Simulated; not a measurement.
## Structural relaxation of random alloy of the zinc-blende GaAs-GaSb line, x = 0.75 (64 atoms)

Aim: bring random alloy of the zinc-blende GaAs-GaSb line, x = 0.75 (64 atoms) to a nearby minimum of the energy and see what moves.

Main program and level: unnamed code; Kohn-Sham DFT, PBE, PAW (set soft_2), plane waves.

Report form: the programs' logs are mostly left out.

## (1) Set-up

The cell holds 64 atoms: 32 Ga, 8 As and 24 Sb. Its edges and angles: a = 12.190 Å, b = 12.190 Å, c = 12.190 Å, α = 90.0°, β = 90.0°, γ = 90.0°. It derives from GaAs (zinc-blende GaAs-GaSb) and GaSb, repeated 2×2×2. Zinc-blende GaAs-GaSb: 64 atoms, 24 of 32 As sites given to Sb at random, cell and internal coordinates interpolated linearly between the end members (Vegard's rule); not relaxed, displaced by a Gaussian of 0.02 Å. Lattice constants are starting values near those of PBE.

Before any run, some limits are plain. The host structure and its lattice constant were typed by rule, without a check against the phase diagram. The levels lack spin–orbit coupling, which is large for the heavy elements here.

## (2) Single point at the start

The forces at the start show how far the geometry lies from a minimum of this functional.

File input.yaml:

```yaml
crystal:
  lattice:
    - [12.19, 0.0, 0.0]
    - [0.0, 12.19, 0.0]
    - [0.0, 0.0, 12.19]
  atoms:
    - { symbol: Ga, position: [0.00267, 0.999, 0.99913] }
    - { symbol: As, position: [0.12324, 0.12642, 0.12122] }
    - { symbol: Ga, position: [0.00286, 0.24875, 0.25052] }
    - { symbol: Sb, position: [0.12459, 0.3774, 0.37162] }
    - { symbol: Ga, position: [0.24947, 0.99937, 0.25186] }
    - { symbol: Sb, position: [0.3732, 0.12472, 0.37356] }
    - { symbol: Ga, position: [0.25007, 0.25096, 0.99819] }
    - { symbol: As, position: [0.37688, 0.37648, 0.12582] }
[... 52 atom lines left out ...]
    - { symbol: Ga, position: [0.74791, 0.50051, 0.75083] }
    - { symbol: Sb, position: [0.87712, 0.62482, 0.87399] }
    - { symbol: Ga, position: [0.75092, 0.75039, 0.50046] }
    - { symbol: Sb, position: [0.87488, 0.8769, 0.62561] }
kpoints:
  mp_grid: { grid: [2, 2, 2] }
hamiltonian:
  xc: pbe
scf:
  occupations: { method: fermi_dirac, width: 0.1 }
output:
  forces: true
```

Started as:

```sh
dft run input.yaml --threads 6 --pin off --max-ram 76800MiB --backend cuda --events-out ev --progress --plain --runs-dir out
```

The job ended after 7.5 s (1 × NVIDIA H100 80GB HBM3 with 6 threads of AMD EPYC 7R13 (Zen 3), shared host; peak memory 1.6 GiB).

That memory is the host's; the program planned up to 23.2 GiB on the GPU.

The run gave:

```yaml
free_energy: -315543.9418 eV
free_energy_per_atom: -4930.3741 eV/atom
scf_cycles: 8
r_m_s_force_component: 0.3826 eV/Å
longest_force: 1.285 eV/Å
fermi_energy: 7.349 eV
```

The r.m.s. force component of 0.38 eV/Å sets the starting point.

Length of the force by element:

| element | coordination | atoms | mean length of the force (eV/Å) | spread | least | most |
| --- | --- | --- | --- | --- | --- | --- |
| As | all | 8 | 0.189 | 0.0969 | 0.0925 | 0.389 |
| Ga | all | 32 | 0.798 | 0.321 | 0.111 | 1.28 |
| Sb | all | 24 | 0.378 | 0.161 | 0.0463 | 0.806 |

## (3) Cell and atoms relaxed

The cell is relaxed with the atoms, since the starting lattice needn't suit this functional.

Edit input.yaml of step 2 so:

```diff
@@ -15 +15,5 @@
   forces: true
+relax:
+  f_tol: 0.04
+  max_steps: 150
+  cell: {}
```

It took 33 s on 1 × NVIDIA H100 80GB HBM3 with 6 threads; peak memory 1.8 GiB.

That memory is the host's; the program planned up to 23.6 GiB on the GPU.

The program notes that the band table was not solved further than the SCF left it.

The steps of the relaxation:

| step | energy less that of the first step (eV) | largest force component (eV/Å) | pressure (GPa) | volume (Å³) |
| --- | --- | --- | --- | --- |
| 1 | 0.0000 | 1.1624 | 0.57 | 1811.39 |
| 2 | -1.8940 | 0.3141 | -0.46 | 1833.87 |
| 3 | -2.0099 | 0.0173 | -0.05 | 1817.78 |
| 4 | -2.0116 | 0.0033 | 0.00 | 1816.04 |
| 5* | -2.0127 | 0.0033 | 0.00 | 1816.04 |

Relaxation steps marked * repeat the geometry before them on a plane-wave basis chosen anew for their cell, so energy and pressure can jump there.

| cell as run | before | after | change |
| --- | --- | --- | --- |
| a (Å) | 12.190 | 12.203 | +0.1 % |
| b (Å) | 12.190 | 12.201 | +0.1 % |
| c (Å) | 12.190 | 12.197 | +0.1 % |
| volume (Å³/atom) | 28.30 | 28.38 | +0.3 % |

The atoms that moved most (Å, as changes of fractional coordinates times the final cell):

| atom | dx | dy | dz | length |
| --- | --- | --- | --- | --- |
| Ga43 | -0.124 | -0.086 | 0.121 | 0.193 |
| Ga21 | 0.110 | -0.118 | -0.093 | 0.186 |
| Ga23 | 0.072 | -0.095 | -0.114 | 0.165 |
| Ga29 | 0.086 | 0.081 | 0.113 | 0.163 |
| Ga41 | 0.068 | -0.077 | -0.126 | 0.162 |
| Ga31 | -0.087 | 0.099 | -0.092 | 0.161 |
| Ga11 | 0.125 | -0.070 | -0.067 | 0.159 |
| Ga51 | 0.138 | 0.066 | -0.035 | 0.157 |

The relaxation changed the energy by -31.4 meV/atom, and atoms moved by 0.10 Å r.m.s., 0.19 Å at most.

## (4) Structure statistics after relaxation

Bonds before and after, by the cutoffs listed below:

| pair | bonds before | bonds after | mean before (Å) | mean after (Å) | spread before (Å) | spread after (Å) |
| --- | --- | --- | --- | --- | --- | --- |
| Ga-Sb | 96 | 96 | 2.639 | 2.681 | 0.028 | 0.014 |
| Ga-As | 32 | 32 | 2.641 | 2.531 | 0.023 | 0.020 |

Density 5.26 g/cm³, 28.38 Å³ an atom.

Pair distribution functions g(r), in bins of 0.2 Å:

| r (Å) | total | Ga-Ga | Ga-Sb | Ga-As | Sb-Sb | Sb-As | As-As |
| --- | --- | --- | --- | --- | --- | --- | --- |
| 2.50 | 1.76 | 0.00 | 0.00 | 14.10 | 0.00 | 0.00 | 0.00 |
| 2.70 | 4.71 | 0.00 | 12.58 | 0.00 | 0.00 | 0.00 | 0.00 |
| 2.90 | 0.00 | 0.00 | 0.00 | 0.00 | 0.00 | 0.00 | 0.00 |
| 3.10 | 0.00 | 0.00 | 0.00 | 0.00 | 0.00 | 0.00 | 0.00 |
| 3.30 | 0.00 | 0.00 | 0.00 | 0.00 | 0.00 | 0.00 | 0.00 |
| 3.50 | 0.00 | 0.00 | 0.00 | 0.00 | 0.00 | 0.00 | 0.00 |
| 3.70 | 0.00 | 0.00 | 0.00 | 0.00 | 0.00 | 0.00 | 0.00 |
| 3.90 | 0.00 | 0.00 | 0.00 | 0.00 | 0.00 | 0.00 | 0.00 |
| 4.10 | 0.84 | 3.26 | 0.00 | 0.00 | 0.00 | 0.22 | 0.00 |
| 4.30 | 5.16 | 6.71 | 0.00 | 0.00 | 13.15 | 15.25 | 12.45 |
| 4.50 | 1.29 | 4.60 | 0.00 | 0.00 | 1.02 | 0.00 | 0.00 |
| 4.70 | 0.00 | 0.00 | 0.00 | 0.00 | 0.00 | 0.00 | 0.00 |
| 4.90 | 1.77 | 0.00 | 3.72 | 3.00 | 0.00 | 0.00 | 0.00 |
| 5.10 | 3.11 | 0.00 | 6.13 | 6.43 | 0.00 | 0.00 | 0.00 |
| 5.30 | 0.43 | 0.00 | 0.76 | 1.14 | 0.00 | 0.00 | 0.00 |
| 5.50 | 0.00 | 0.00 | 0.00 | 0.00 | 0.00 | 0.00 | 0.00 |
| 5.70 | 0.00 | 0.00 | 0.00 | 0.00 | 0.00 | 0.00 | 0.00 |
| 5.90 | 0.19 | 0.48 | 0.00 | 0.00 | 0.14 | 0.53 | 0.00 |
| 6.10 | 1.45 | 2.70 | 0.00 | 0.00 | 3.38 | 2.63 | 3.65 |
| 6.30 | 0.18 | 0.47 | 0.00 | 0.00 | 0.13 | 0.49 | 0.00 |
| 6.50 | 0.75 | 0.00 | 1.53 | 1.41 | 0.00 | 0.00 | 0.00 |
| 6.70 | 2.26 | 0.00 | 4.45 | 4.76 | 0.00 | 0.00 | 0.00 |
| 6.90 | 0.05 | 0.00 | 0.14 | 0.00 | 0.00 | 0.00 | 0.00 |
| 7.10 | 0.00 | 0.00 | 0.00 | 0.00 | 0.00 | 0.00 | 0.00 |
| 7.30 | 0.86 | 2.62 | 0.00 | 0.00 | 0.79 | 0.90 | 0.41 |
| 7.50 | 3.68 | 5.83 | 0.00 | 0.00 | 9.01 | 8.53 | 10.08 |
| 7.70 | 0.51 | 1.25 | 0.41 | 0.33 | 0.00 | 0.00 | 0.00 |
| 7.90 | 2.02 | 0.00 | 4.00 | 4.12 | 0.00 | 0.00 | 0.00 |

Bonds by pair of elements; cutoffs follow the first minimum of g(r), held within bounds set by covalent radii, and pairs that aren't listed don't count as bonded:

| pair A-B | cutoff (Å) | bonds | mean length (Å) | spread (Å) | shortest (Å) | B about A | A about B |
| --- | --- | --- | --- | --- | --- | --- | --- |
| Ga-Sb | 3.12 | 96 | 2.68 | 0.014 | 2.65 | 3 | 4 |
| Ga-As | 2.98 | 32 | 2.53 | 0.02 | 2.50 | 1 | 4 |

How many atoms have how many bonded neighbours:

| element | mean | 4 |
| --- | --- | --- |
| As | 4 | 8 |
| Ga | 4 | 32 |
| Sb | 4 | 24 |

Bond angles, per cent of each kind in bins of 5°:

| angle (°) | Ga-Sb-Ga | Sb-Ga-Sb | As-Ga-Sb | Ga-As-Ga | As-Ga-As |
| --- | --- | --- | --- | --- | --- |
| 100–105 | 0.0 | 7.5 | 0.0 | 0.0 | 0.0 |
| 105–110 | 58.3 | 78.3 | 25.0 | 60.4 | 0.0 |
| 110–115 | 41.0 | 14.2 | 75.0 | 39.6 | 100.0 |
| 115–120 | 0.7 | 0.0 | 0.0 | 0.0 | 0.0 |

Bond angles (no mean is given where the spread exceeds 20°):

| angle | count | mean (°) | spread (°) |
| --- | --- | --- | --- |
| Ga-Sb-Ga | 144 | 110 | 1.8 |
| Sb-Ga-Sb | 106 | 108 | 1.8 |
| As-Ga-Sb | 76 | 111 | 1.9 |
| Ga-As-Ga | 48 | 110 | 1.8 |
| As-Ga-As | 10 | 113 | 1.5 |

Rings of the network by King's shortest-path rule, up to 12 atoms, one path for each pair of neighbours; H, halogens, alkali and alkaline-earth atoms are left out, and the last column divides by all other atoms, bonded or not:

| ring size (atoms) | rings | per network atom |
| --- | --- | --- |
| 6 | 126 | 1.97 |

Counting bonds as in the table, all As atoms have 4, all Ga atoms have 4 and all Sb atoms have 4 bonded neighbours. The Ga-Sb-Ga angle averages 110° with a spread of 1.8°. All rings counted have 6 atoms.

## (5) Single point at the relaxed geometry

The electronic structure is read at the final geometry, in a run of its own.

File input.yaml:

```yaml
crystal:
  lattice:
    - [12.20346, -0.0003, -0.00041]
    - [-0.0003, 12.20124, -0.00053]
    - [-0.00041, -0.00053, 12.19661]
  atoms:
    - { symbol: Ga, position: [0.00754, 0.0055, 0.00772] }
    - { symbol: As, position: [0.12956, 0.1247, 0.1254] }
    - { symbol: Ga, position: [0.00617, 0.2429, 0.24292] }
    - { symbol: Sb, position: [0.12773, 0.37089, 0.37302] }
    [... 54 atom lines left out ...]
    - { symbol: Ga, position: [0.49173, 0.74385, 0.75675] }
    - { symbol: Sb, position: [0.62059, 0.87393, 0.8774] }
    - { symbol: Ga, position: [0.74893, 0.49874, 0.74985] }
    - { symbol: Sb, position: [0.87256, 0.62545, 0.87736] }
    - { symbol: Ga, position: [0.74395, 0.75747, 0.49428] }
    - { symbol: Sb, position: [0.87704, 0.87724, 0.62138] }
kpoints:
  mp_grid: { grid: [2, 2, 2] }
hamiltonian:
  xc: pbe
scf:
  occupations: { method: fermi_dirac, width: 0.1 }
output:
  forces: true
  stress: true
  populations: true
  dos:
    method: { smearing: { sigma: 0.08 } }
    de: 0.05
    projected: { site_lists: { As: [As], Ga: [Ga], Sb: [Sb] } }
  eigenvalues: true
  write_density: true
  write_potential: true
  volumetric_format: npy
```

It took 12 s on 1 × NVIDIA H100 80GB HBM3 with 6 threads; peak memory 3.4 GiB.

That memory is the host's; the program planned up to 25.4 GiB on the GPU.

The run gave:

| Quantity | Value |
| --- | --- |
| free energy | -315545.9544 eV |
| free energy per atom | -4930.4055 eV/atom |
| SCF cycles | 8 |
| pressure | -0.003068 GPa |
| r.m.s. force component | 0.00124 eV/Å |
| longest force | 0.00454 eV/Å |
| Fermi energy | 7.333 eV |
| levels partly filled by over 2 per cent | 12 |
| spilling of the projection | 0.001442 |

Löwdin charges by element (they lack the spilled electrons, 0.020 e an atom on average):

| element | coordination | atoms | mean charge (e) | spread | least | most |
| --- | --- | --- | --- | --- | --- | --- |
| As | all | 8 | 0.0027 | 0.0033 | -0.0031 | 0.0082 |
| Ga | all | 32 | -0.201 | 0.073 | -0.299 | -0.0181 |
| Sb | all | 24 | 0.321 | 0.0065 | 0.308 | 0.334 |

Charge against the make-up of the first shell:

| As neighbours of Ga | atoms | mean charge (e) |
| --- | --- | --- |
| 0 | 8 | -0.295 |
| 1 | 18 | -0.2 |
| 2 | 4 | -0.11 |
| 3 | 2 | -0.019 |

States in the cell by windows of 1 eV, zero at the Fermi level; the larger projections on atomic orbitals stand beside the total:

| from (eV) | to (eV) | total | Ga p | Sb p | Ga s | As p | Sb s |
| --- | --- | --- | --- | --- | --- | --- | --- |
| -14 | -12 | 0.0 | 0.0 | 0.0 | 0.0 | 0.0 | 0.0 |
| -12 | -11 | 13.1 | 2.1 | 0.3 | 2.5 | 0.1 | 1.1 |
| -11 | -10 | 15.6 | 3.0 | 0.4 | 2.9 | 0.1 | 6.1 |
| -10 | -9 | 32.7 | 7.3 | 0.8 | 4.0 | 0.3 | 19.1 |
| -9 | -8 | 2.6 | 0.7 | 0.0 | 0.0 | 0.0 | 1.8 |
| -8 | -7 | 0.0 | 0.0 | 0.0 | 0.0 | 0.0 | 0.0 |
| -7 | -6 | 30.9 | 2.1 | 8.2 | 15.3 | 3.6 | 1.2 |
| -6 | -5 | 18.8 | 2.0 | 5.1 | 7.4 | 1.9 | 1.9 |
| -5 | -4 | 9.3 | 0.9 | 2.3 | 3.2 | 1.1 | 1.3 |
| -4 | -3 | 28.9 | 10.4 | 10.3 | 1.5 | 5.6 | 0.7 |
| -3 | -2 | 50.1 | 17.9 | 21.3 | 1.5 | 8.2 | 0.7 |
| -2 | -1 | 42.6 | 13.8 | 22.1 | 0.7 | 5.3 | 0.3 |
| -1 | 0 | 11.6 | 2.9 | 6.8 | 0.2 | 1.5 | 0.1 |
| 0 | 1 | 4.8 | 1.1 | 1.0 | 1.5 | 0.3 | 0.5 |
| 1 | 2 | 38.1 | 9.5 | 9.9 | 8.8 | 3.3 | 2.9 |
| 2 | 3 | 39.5 | 14.6 | 8.7 | 5.9 | 2.4 | 3.5 |
| 3 | 4 | 42.8 | 23.0 | 8.5 | 2.0 | 2.4 | 1.3 |

Between -26 and -14 eV lie 320 more states.

The stored curve holds about 576 of the 896 electrons; the rest, give or take the few that broadening carries across the Fermi level, lie in deeper levels below its range.

The levels nearest the highest filled one (over half full), pooled over k-points and spins:

| level less the highest filled one (eV) | occupation |
| --- | --- |
| -0.192 | 1.88 |
| -0.180 | 1.86 |
| -0.172 | 1.85 |
| -0.0253 | 1.48 |
| -0.0187 | 1.46 |
| 0 | 1.38 |
| 0.282 | 0.233 |
| 0.364 | 0.11 |
| 0.374 | 0.1 |
| 0.470 | 0.039 |
| 0.471 | 0.039 |
| 0.613 | 0.01 |

Valence density in the ac plane at fractional y = 0.121, with atoms of As and Sb within 0.2 Å of it. It is the smooth field of the valence electrons, not physical close to the nuclei.

Ten steps, logarithmic in the rise over the least value, from '0' (0 e/Å³) to '9' (22 e/Å³), each cell a mean:
```
0000000000111111100000000001122111
0000000001235532100000000012355421
0000000001379962100000000012589731
0000000001258852100000000012578631
0000000001123321100000000011233221
0000000001111110000000000001111110
0111111110000000001112111000000000
0124553110000000011345421100000000
0148984210000000012489742100000000
0136874210000000012478632100000000
0122332100000000001233321000000000
0011111000000000000111110000000000
0000000000111111000000000001111111
0000000001235532100000000012355421
0000000001369863100000000012589631
0000000001358852100000000012578631
0000000001233321100000000011233321
0000000000111110000000000000111110
0011111100000000001112111000000000
0124553110000000011345421000000000
0147985210000000012589742100000000
0136874210000000012478632100000000
0122332100000000011233321000000000
0011111000000000001111110000000000
```
Columns run along a (12.2 Å), rows up along c (12.2 Å). Atoms in or near the plane, at fractional coordinates: As at (0.13, 0.13), Sb at (0.37, 0.37), As at (0.13, 0.63), As at (0.37, 0.88), Sb at (0.62, 0.12), Sb at (0.88, 0.37), Sb at (0.62, 0.62), Sb at (0.88, 0.88).

Electrostatic potential energy in the ac plane at fractional y = 0.121, with atoms of As and Sb within 0.2 Å of it. With pseudopotentials it is smooth inside the atoms' cores, unlike the true potential.

Ten even steps from '0' (-19 eV) to '9' (11 eV), each cell a mean:
```
9999999999887788999999999998766789
9999999998634447999999999986200148
9999999998469955899999999983000016
9999999998448745899999999984000027
9999999998854468999999999997422368
9999999988998999999999999999888899
9988778889999999998866789999999999
9854444799999999997310137999999999
9737993699999999985000005899999999
9746873699999999985100016899999999
9875446899999999998522358999999999
9999899999999999999888899999999999
9999999999876678999999999998766789
9999999998510026899999999986200158
9999999997200003799999999983000027
9999999997300003899999999984000027
9999999998632247899999999987422368
9999999999988889999999999999888899
9988778999999999999866789999999999
9854444799999999997300147999999999
9737993699999999984000016899999999
9745873699999999985100016999999999
9875446899999999998532368999999999
9999899999999999999888899999999999
```
Columns run along a (12.2 Å; values clipped at the 3rd and 97th percentile), rows up along c (12.2 Å). Atoms in or near the plane, at fractional coordinates: As at (0.13, 0.13), Sb at (0.37, 0.37), As at (0.13, 0.63), As at (0.37, 0.88), Sb at (0.62, 0.12), Sb at (0.88, 0.37), Sb at (0.62, 0.62), Sb at (0.88, 0.88).

Mean Löwdin charges: As +0.00, Ga -0.20, Sb +0.32 e. Charges this small depend on the projection, at times even in sign. The charge on Ga changes by +0.092 e for each As neighbour that takes the place of another kind, on average. Just under the Fermi level the largest share is Sb p (61 % of the projected weight), just over it Ga s (34 % of the projected weight).

The surroundings of As30, one of the 8 As atoms, nearest first, numbered as they follow in the input and with coordinates relative to it.

| atom | x | y | z | distance (Å) | bonds | Löwdin charge (e) |
| --- | --- | --- | --- | --- | --- | --- |
| As30 | 0.00 | 0.00 | 0.00 | 0.00 | 4 | 0.01 |
| Ga23 | -1.46 | 1.48 | 1.40 | 2.50 | 4 | -0.20 |
| Ga29 | -1.46 | -1.42 | -1.48 | 2.52 | 4 | -0.20 |
| Ga59 | 1.40 | 1.47 | -1.50 | 2.52 | 4 | -0.20 |
| Ga49 | 1.43 | -1.44 | 1.55 | 2.55 | 4 | -0.02 |
| As50 | 2.97 | 0.03 | 3.00 | 4.22 | 4 | 0.00 |
| As8 | -0.03 | -3.03 | 2.95 | 4.23 | 4 | 0.00 |
| Sb44 | 2.96 | -3.02 | -0.01 | 4.23 | 4 | 0.32 |
| Sb18 | -3.03 | 0.02 | 3.00 | 4.26 | 4 | 0.32 |
| Sb60 | 2.97 | 3.06 | -0.03 | 4.26 | 4 | 0.32 |
| Sb24 | -0.03 | 3.08 | 2.99 | 4.29 | 4 | 0.31 |
| Sb12 | -3.01 | -3.06 | -0.04 | 4.30 | 4 | 0.32 |
| Sb16 | -0.05 | -3.05 | -3.05 | 4.32 | 4 | 0.32 |
| Sb58 | 3.00 | 0.05 | -3.10 | 4.32 | 4 | 0.33 |
| Sb28 | -3.02 | 3.11 | -0.05 | 4.34 | 4 | 0.32 |
| Sb26 | -3.05 | 0.05 | -3.11 | 4.35 | 4 | 0.32 |
| Sb32 | -0.04 | 3.09 | -3.11 | 4.38 | 4 | 0.31 |

The column of bonds counts only the pairs Ga-Sb within 3.12 Å, Ga-As within 2.98 Å; other neighbours, such as metal atoms beside each other in a compound, aren't counted, and periodic images can show an atom twice.

## (6) Functional r2SCAN (500 eV)

The meta-GGA r2SCAN uses the kinetic energy density as well as the density and its gradient. Besides, the cutoff goes from 420 to 500 eV.

This step: Kohn-Sham DFT, r2SCAN, PAW (set soft_2), plane waves.

Edit input.yaml of step 5 so:

```diff
@@ -10,3 +10,3 @@
 hamiltonian:
-  xc: pbe
+  xc: r2scan
 scf:
@@ -22,4 +22 @@
   eigenvalues: true
-  write_density: true
-  write_potential: true
-  volumetric_format: npy
```

It took 18 s on 1 × NVIDIA H100 80GB HBM3 with 6 threads; peak memory 4.1 GiB.

That memory is the host's; the program planned up to 28.7 GiB on the GPU.

Geometry and reference: those of the single point at the relaxed geometry.

Forces differ from those of the single point at the relaxed geometry by 12 meV/Å r.m.s.; the pressure by -2.1 GPa. It took 18 s and 9 cycles; the reference's time can't be set against it, since the two runs asked for unlike analyses.

## (7) Functional PBEsol

PBEsol restores the gradient expansion of exchange for slowly varying densities and usually gives shorter bonds in solids than PBE.

This step: Kohn-Sham DFT, PBEsol, PAW (set soft_2), plane waves.

Edit input.yaml of step 6 so:

```diff
@@ -10,3 +10,3 @@
 hamiltonian:
-  xc: r2scan
+  xc: pbesol
 scf:
```

Elapsed: 12 s, on 1 × NVIDIA H100 80GB HBM3 with 6 threads; peak memory 3.4 GiB; 29 s of CPU time.

That memory is the host's; the program planned up to 25.4 GiB on the GPU.

Geometry and reference: those of the single point at the relaxed geometry.

Forces differ from those of the single point at the relaxed geometry by 5.9 meV/Å r.m.s.; the pressure by -2.4 GPa.

## (8) Cost against change

Differences are against the single point at the relaxed geometry (Kohn-Sham DFT, PBE, PAW (set soft_2), plane waves), whose r.m.s. force component is 0.00124 eV/Å. Times are for 1 × NVIDIA H100 80GB HBM3 with 6 threads of AMD EPYC 7R13 (Zen 3), shared host. The reference's time includes grids, which some other runs skip.

| run | Δ force, r.m.s. (meV/Å) | Δ pressure (GPa) | cycles | time | host memory (GiB) | planned on the GPU (GiB) |
| --- | --- | --- | --- | --- | --- | --- |
| reference | - | - | 8 | 12 s | 3.4 | 25 |
| functional r2SCAN (500 eV) | 11.9 | -2.09 | 9 | 18 s | 4.1 | 29 |
| functional PBEsol | 5.89 | -2.40 | 8 | 12 s | 3.4 | 25 |

## (9) Outcome

```
energy change in the relaxation : -31.45 meV/atom
r.m.s. displacement             : 0.105 Å
largest displacement            : 0.193 Å
free energy per atom            : -4930.4055 eV/atom
density                         : 5.26 g/cm³
pressure                        : -0.003068 GPa
r.m.s. force component          : 0.00124 eV/Å
wall time of the 5 DFT runs     : 82 s
```

In words: Relaxation lowers the energy by 31.4 meV/atom and moves atoms by 0.10 Å r.m.s.; the r.m.s. force component goes from 0.38 to 0.0012 eV/Å. Displacements are taken in the final cell, so they leave out its strain. By the final cutoffs no bond was broken or made. The cell grew by 0.3 % in volume. First to last step the energy falls by 2.013 eV, across changes of basis; the largest move, 0.19 Å, is that of Ga43. The Ga-As bonds change most in mean length: from 2.641 Å (spread 0.023) to 2.531 Å (spread 0.020). Counting bonds as in the table, all As atoms have 4, all Ga atoms have 4 and all Sb atoms have 4 bonded neighbours. Levels near the Fermi energy are neither full nor empty under the smearing, so no gap is quoted.

Among the changes of functional, dispersion, potentials or spin set against this reference, functional r2SCAN (500 eV) moves the forces most, by 12 meV/Å r.m.s.

[Logs are printed without paths, hosts, clocks, repeated set-up lines and the standing remarks that a program may print on its own settings, such as how far it seeks lower states.]

[Hosts, paths, dates, database ids (printed as entryN), source tags and the programs' standing remarks are cut or masked in the printed files.]
